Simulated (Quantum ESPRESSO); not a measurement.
# MnO (Manganosite): which magnetic order is lowest

Aim: find out which collinear order of MnO (Manganosite) costs least.

Program: Quantum ESPRESSO 7.5. Level of theory: PBE with U = 4 eV on Mn d (ortho-atomic projectors); plane waves with GBRV 1.5 PBE potentials, no spin-orbit coupling. Results are calculated unless marked as measured.

### 1. Set-up

The structure is cubic, space group Fm-3m (No. 225). Conventional cell: a = 4.446 Å, b = 4.446 Å, c = 4.446 Å, α = 90.00°, β = 90.00°, γ = 90.00°. Mn has 6 O at 2.22 Å nearest. Nearest to O lie 6 Mn at 2.22 Å. Farther neighbours and most contacts between anions are not listed.

The cell comes from the Crystallography Open Database.

### 2. Run 1 (ferro +)

The signs are those of the starting moments on the seeded atoms, the atoms that are given a moment.

The input, pw.in:

```
&CONTROL
  calculation = 'scf'
  prefix = 'pwscf'
  outdir = './tmp'
  pseudo_dir = './pseudo'
  disk_io = 'nowf'
/
&SYSTEM
  ibrav = 0
  celldm(1) = 8
  nat = 2
  ntyp = 2
  ecutwfc = 40
  ecutrho = 280
  nbnd = 19
  occupations = 'smearing'
  smearing = 'fd'
  degauss = 0.00367493
  nspin = 2
  starting_magnetization(1) = 0.3
  starting_magnetization(2) = 0
/
&ELECTRONS
  conv_thr = 4d-09
  electron_maxstep = 150
  mixing_beta = 0.3
/
ATOMIC_SPECIES
Mn     54.9380 mn_pbe_v1.5.uspp.F.UPF
O      15.9990 o_pbe_v1.2.uspp.F.UPF
CELL_PARAMETERS alat
   0.0000000000000    0.5251076468804    0.5251076468804
   0.5251076468804    0.0000000000000    0.5251076468804
   0.5251076468804    0.5251076468804    0.0000000000000
ATOMIC_POSITIONS crystal
Mn      0.0000000000    0.0000000000    0.0000000000
O       0.5000000000    0.5000000000    0.5000000000
K_POINTS automatic
10 10 10 0 0 0
HUBBARD {ortho-atomic}
U Mn-3d 4.0000
```

Launch:

```bash
> OMP_NUM_THREADS=1 mpirun -n 4 pw.x -nk 4 -in pw.in > pw.out
```

What it wrote:

```text
Program PWSCF v.7.5 starts

     Message from routine setup:
     using ibrav=0 with symmetry is DISCOURAGED, use correct ibrav instead

     K-points division:     npool     =       4
     Subspace diagonalization in iterative solution of the eigenvalue problem:

     G-vector sticks info
     --------------------
     sticks:   dense  smooth     PW     G-vecs:    dense   smooth      PW
     Sum         673     379    121                11791     5029     941

     Using Slab Decomposition

     bravais-lattice index     =            0
     lattice parameter (alat)  =       8.0000  a.u.
     unit-cell volume          =     148.2672 (a.u.)^3
     number of atoms/cell      =            2
     number of atomic types    =            2
     number of electrons       =        21.00
     number of Kohn-Sham states=           19
     kinetic-energy cutoff     =      40.0000  Ry
     charge density cutoff     =     280.0000  Ry
     scf convergence threshold =      4.0E-09
     mixing beta               =       0.3000
     number of iterations used =            8  plain     mixing
     Exchange-correlation= SLA  PW   PBE  PBE
                           (   1   4   3   4   0   0   0)
     Hubbard projectors: ortho-atomic
     Hubbard parameters of DFT+U (Dudarev formulation) in eV:
     U(Mn-3d) =  4.0000

     Internal variables: lda_plus_u =T, lda_plus_u_kind = 0

     Internal variables: orbital_resolved =F, hub_pot_fix =F, apply_U = F

     celldm(1)=   8.000000  celldm(2)=   0.000000  celldm(3)=   0.000000
     celldm(4)=   0.000000  celldm(5)=   0.000000  celldm(6)=   0.000000

     crystal axes: (cart. coord. in units of alat)
               a(1) = (   0.000000   0.525108   0.525108 )
               a(2) = (   0.525108   0.000000   0.525108 )
               a(3) = (   0.525108   0.525108   0.000000 )

     reciprocal axes: (cart. coord. in units 2 pi/alat)
               b(1) = ( -0.952186  0.952186  0.952186 )
               b(2) = (  0.952186 -0.952186  0.952186 )
               b(3) = (  0.952186  0.952186 -0.952186 )

     PseudoPot. # 1 for Mn read from file:
     mn_pbe_v1.5.uspp.F.UPF
     Pseudo is Ultrasoft + core correction, Zval = 15.0
     Generated by new atomic code, or converted to UPF format
     Using radial grid of  859 points,  6 beta functions with:
                l(1) =   0
                l(2) =   0
                l(3) =   1
                l(4) =   1
                l(5) =   2
                l(6) =   2
     Q(r) pseudized with  8 coefficients,  rinner =    0.950   0.950   0.950
                                                       0.950   0.950

     PseudoPot. # 2 for O  read from file:
     o_pbe_v1.2.uspp.F.UPF
     Pseudo is Ultrasoft + core correction, Zval =  6.0
     Generated by new atomic code, or converted to UPF format
     Using radial grid of  737 points,  5 beta functions with:
                l(1) =   0
                l(2) =   0
                l(3) =   1
                l(4) =   1
                l(5) =   2
     Q(r) pseudized with  8 coefficients,  rinner =    0.900   0.900   0.900
                                                       0.900   0.900

     atomic species   valence    mass     pseudopotential
     Mn               15.00    54.93800     Mn( 1.00)
     O                 6.00    15.99900     O ( 1.00)

     Starting magnetic structure
     atomic species   magnetization
     Mn              0.300
     O               0.000

     48 Sym. Ops., with inversion, found

   Cartesian axes

     site n.     atom                  positions (alat units)
         1        Mn     tau(   1) = (   0.0000000   0.0000000   0.0000000  )
         2        O      tau(   2) = (   0.5251076   0.5251076   0.5251076  )

     number of k points=    47  Fermi-Dirac smearing, width (Ry)=  0.0037
                       cart. coord. in units 2pi/alat
        k(    1) = (   0.0000000   0.0000000   0.0000000), wk =   0.0010000
        k(    2) = (   0.0952186   0.0952186  -0.0952186), wk =   0.0080000
        k(    3) = (   0.1904371   0.1904371  -0.1904371), wk =   0.0080000
        k(    4) = (   0.2856557   0.2856557  -0.2856557), wk =   0.0080000
        k(    5) = (   0.3808743   0.3808743  -0.3808743), wk =   0.0080000
        [... 42 further k-points ...]

     Dense  grid:    11791 G-vectors     FFT dimensions: (  32,  32,  32)

     Smooth grid:     5029 G-vectors     FFT dimensions: (  24,  24,  24)

     Check: negative core charge=   -0.000052
     Generating pointlists ...
     new r_m :   0.2166 (alat units)  1.7329 (a.u.) for type    1
     new r_m :   0.2166 (alat units)  1.7329 (a.u.) for type    2

     Initial potential from superposition of free atoms

     starting charge      20.4999, renormalised to      21.0000

     STARTING HUBBARD OCCUPATIONS:

     =================== HUBBARD OCCUPATIONS ===================
     ------------------------ ATOM    1 ------------------------
     Tr[ns(  1)] (up, down, total) =   5.00000  0.00000  5.00000
     Atomic magnetic moment for atom   1 =   5.00000
     [... lines left out ...]
     Number of occupied Hubbard levels =    5.0000

     Atomic wfc used for Hubbard projectors are orthogonalized

     Starting wfcs are   17 randomized atomic wfcs +    2 random wfcs

     Self-consistent Calculation

     iteration #  1     ecut=    40.00 Ry     beta= 0.30
     Davidson diagonalization with overlap
     ethr =  1.00E-02,  avg # of iterations =  4.9

     =================== HUBBARD OCCUPATIONS ===================
     ------------------------ ATOM    1 ------------------------
     Tr[ns(  1)] (up, down, total) =   4.88323  0.12942  5.01265
     Atomic magnetic moment for atom   1 =   4.75381
     [... lines left out ...]
     Number of occupied Hubbard levels =    5.0127

     total energy              =    -243.37495427 Ry
     estimated scf accuracy    <       0.58175242 Ry

     total magnetization       =     5.00 Bohr mag/cell
     absolute magnetization    =     5.00 Bohr mag/cell

     iteration #  2     ecut=    40.00 Ry     beta= 0.30
     Davidson diagonalization with overlap
     ethr =  2.77E-03,  avg # of iterations =  1.6

     total energy              =    -243.48567680 Ry
     estimated scf accuracy    <       0.02891266 Ry

     total magnetization       =     5.00 Bohr mag/cell
     absolute magnetization    =     5.00 Bohr mag/cell

     iteration #  3     ecut=    40.00 Ry     beta= 0.30
     Davidson diagonalization with overlap
     ethr =  1.38E-04,  avg # of iterations =  2.4

     negative rho (up, down):  0.000E+00 3.308E-04

     total energy              =    -243.49208120 Ry
     estimated scf accuracy    <       0.01241962 Ry

     total magnetization       =     5.00 Bohr mag/cell
     absolute magnetization    =     5.00 Bohr mag/cell

     [... further iterations left out ...]

     iteration #  8     ecut=    40.00 Ry     beta= 0.30
     Davidson diagonalization with overlap
     ethr =  5.19E-09,  avg # of iterations =  1.5

     negative rho (up, down):  0.000E+00 6.053E-04

     total energy              =    -243.49368437 Ry
     estimated scf accuracy    <       0.00000042 Ry

     total magnetization       =     5.00 Bohr mag/cell
     absolute magnetization    =     5.00 Bohr mag/cell

     iteration #  9     ecut=    40.00 Ry     beta= 0.30
     Davidson diagonalization with overlap
     ethr =  2.02E-09,  avg # of iterations =  2.0

     negative rho (up, down):  0.000E+00 6.052E-04

     total energy              =    -243.49368472 Ry
     estimated scf accuracy    <       0.00000003 Ry

     total magnetization       =     5.00 Bohr mag/cell
     absolute magnetization    =     5.00 Bohr mag/cell

     iteration # 10     ecut=    40.00 Ry     beta= 0.30
     Davidson diagonalization with overlap
     ethr =  1.31E-10,  avg # of iterations =  2.0

     negative rho (up, down):  0.000E+00 6.052E-04

     total energy              =    -243.49368476 Ry
     estimated scf accuracy    <       0.00000003 Ry

     total magnetization       =     5.00 Bohr mag/cell
     absolute magnetization    =     5.00 Bohr mag/cell

     iteration # 11     ecut=    40.00 Ry     beta= 0.30
     Davidson diagonalization with overlap
     ethr =  1.31E-10,  avg # of iterations =  2.0

     negative rho (up, down):  0.000E+00 6.050E-04

     Magnetic moment per site  (integrated on atomic sphere of radius R)
     atom   1 (R=0.217)  charge= 12.5826  magn=  4.2909
     atom   2 (R=0.217)  charge=  5.9843  magn=  0.1812

     End of self-consistent calculation

     =================== HUBBARD OCCUPATIONS ===================
     ------------------------ ATOM    1 ------------------------
     Tr[ns(  1)] (up, down, total) =   4.97190  0.24859  5.22050
     Atomic magnetic moment for atom   1 =   4.72331
     [... lines left out ...]
     Number of occupied Hubbard levels =    5.2205

     [... lines left out ...]
     the Fermi energy is    12.8919 ev

!    total energy              =    -243.49368480 Ry
     estimated scf accuracy    <          1.1E-10 Ry
     smearing contrib. (-TS)   =      -0.00001501 Ry
     internal energy E=F+TS    =    -243.49366979 Ry

     The total energy is F=E-TS. E is the sum of the following terms:
     one-electron contribution =    -109.43151687 Ry
     hartree contribution      =      65.87828893 Ry
     xc contribution           =     -34.20297070 Ry
     ewald contribution        =    -165.77564249 Ry
     Hubbard energy            =       0.03817135 Ry

     total magnetization       =     5.00 Bohr mag/cell
     absolute magnetization    =     5.00 Bohr mag/cell

     convergence has been achieved in  11 iterations

=------------------------------------------------------------------------------=
   JOB DONE.
=------------------------------------------------------------------------------=
```

Run time: 5.8 s. Hardware: 4 MPI ranks of Intel Xeon Platinum 8488C (Sapphire Rapids), shared host; peak memory 0.31 GiB.

Spin moment in the atom's sphere by atom:

```csv
atom,spin moment in the atom's sphere (μB)
Mn1,4.29
O2,0.18
```

Read from the output:

```yaml
smearing_term_ts: 2.04e-4 eV
magnetization: 5 μB
absolute_magnetization: 5 μB
final_state: ferromagnetic
```

Spin density in the ac plane of the conventional cell at fractional y = 0.000, with atoms of Mn and O within 0.2 Å of it.

Ten even steps from '0' (0.0 e/Å³) to '9' (7.1 e/Å³), each cell a mean:
```
83000000000016
21000000000001
00000000000000
00000000000000
00000000000000
00000135200000
00000289500000
00000168300000
00000012100000
00000000000000
00000000000000
00000000000000
52000000000013
95000000000028
```
Columns run along a (4.4 Å), rows up along c (4.4 Å), edges of the conventional cell, whose origin can differ from the input's. Atoms in or near the plane, at fractional coordinates: Mn at (0.00, 0.00), Mn at (0.50, 0.50), O at (0.50, 0.00), O at (0.00, 0.50).

Valence density in the ac plane of the conventional cell at fractional y = 0.000, with atoms of Mn and O within 0.2 Å of it. It is the smooth field of the valence electrons, not physical close to the nuclei.

Values in e/Å³, 14 rows by 14 columns, each cell a mean:
```
17 10  1  0  1  2  5  6  3  1  0  1  4 15
 5  2  1  0  0  1  2  2  1  1  0  0  1  4
 1  0  0  0  0  0  1  1  0  0  0  0  0  1
 0  0  0  0  0  0  0  0  0  0  0  0  0  0
 1  1  0  0  0  1  1  2  1  0  0  0  1  1
 4  2  1  0  0  2 10 13  6  1  0  0  1  3
 7  4  1  0  1  5 17 14 13  2  0  1  2  6
 6  3  1  0  1  4 15 17 10  1  0  1  2  5
 2  1  1  0  0  1  4  5  2  1  0  0  1  2
 1  0  0  0  0  0  1  1  0  0  0  0  0  1
 0  0  0  0  0  0  0  0  0  0  0  0  0  0
 2  1  0  0  0  1  1  1  1  0  0  0  1  1
13  6  1  0  0  1  3  4  2  1  0  0  2 10
14 13  2  0  1  2  6  7  4  1  0  1  5 17
```
Columns run along a (4.4 Å), rows up along c (4.4 Å), edges of the conventional cell, whose origin can differ from the input's. Atoms in or near the plane, at fractional coordinates: Mn at (0.00, 0.00), Mn at (0.50, 0.50), O at (0.50, 0.00), O at (0.00, 0.50).

[end of part 1 of 3]

[Logs and program files are shortened in this print: banners, set-up blocks, solver, clock and traceback lines can be left out without a mark of their own.]

[Logs are printed without paths, hosts, clocks, repeated set-up lines and the standing remarks that a program may print on its own settings, such as how far it seeks lower states.]

[Hosts, paths, dates, database ids (printed as entryN), source tags and the programs' standing remarks are cut or masked in the printed files.]

[Where a cell is said to come from a database of computed structures, the database is the Materials Project.]
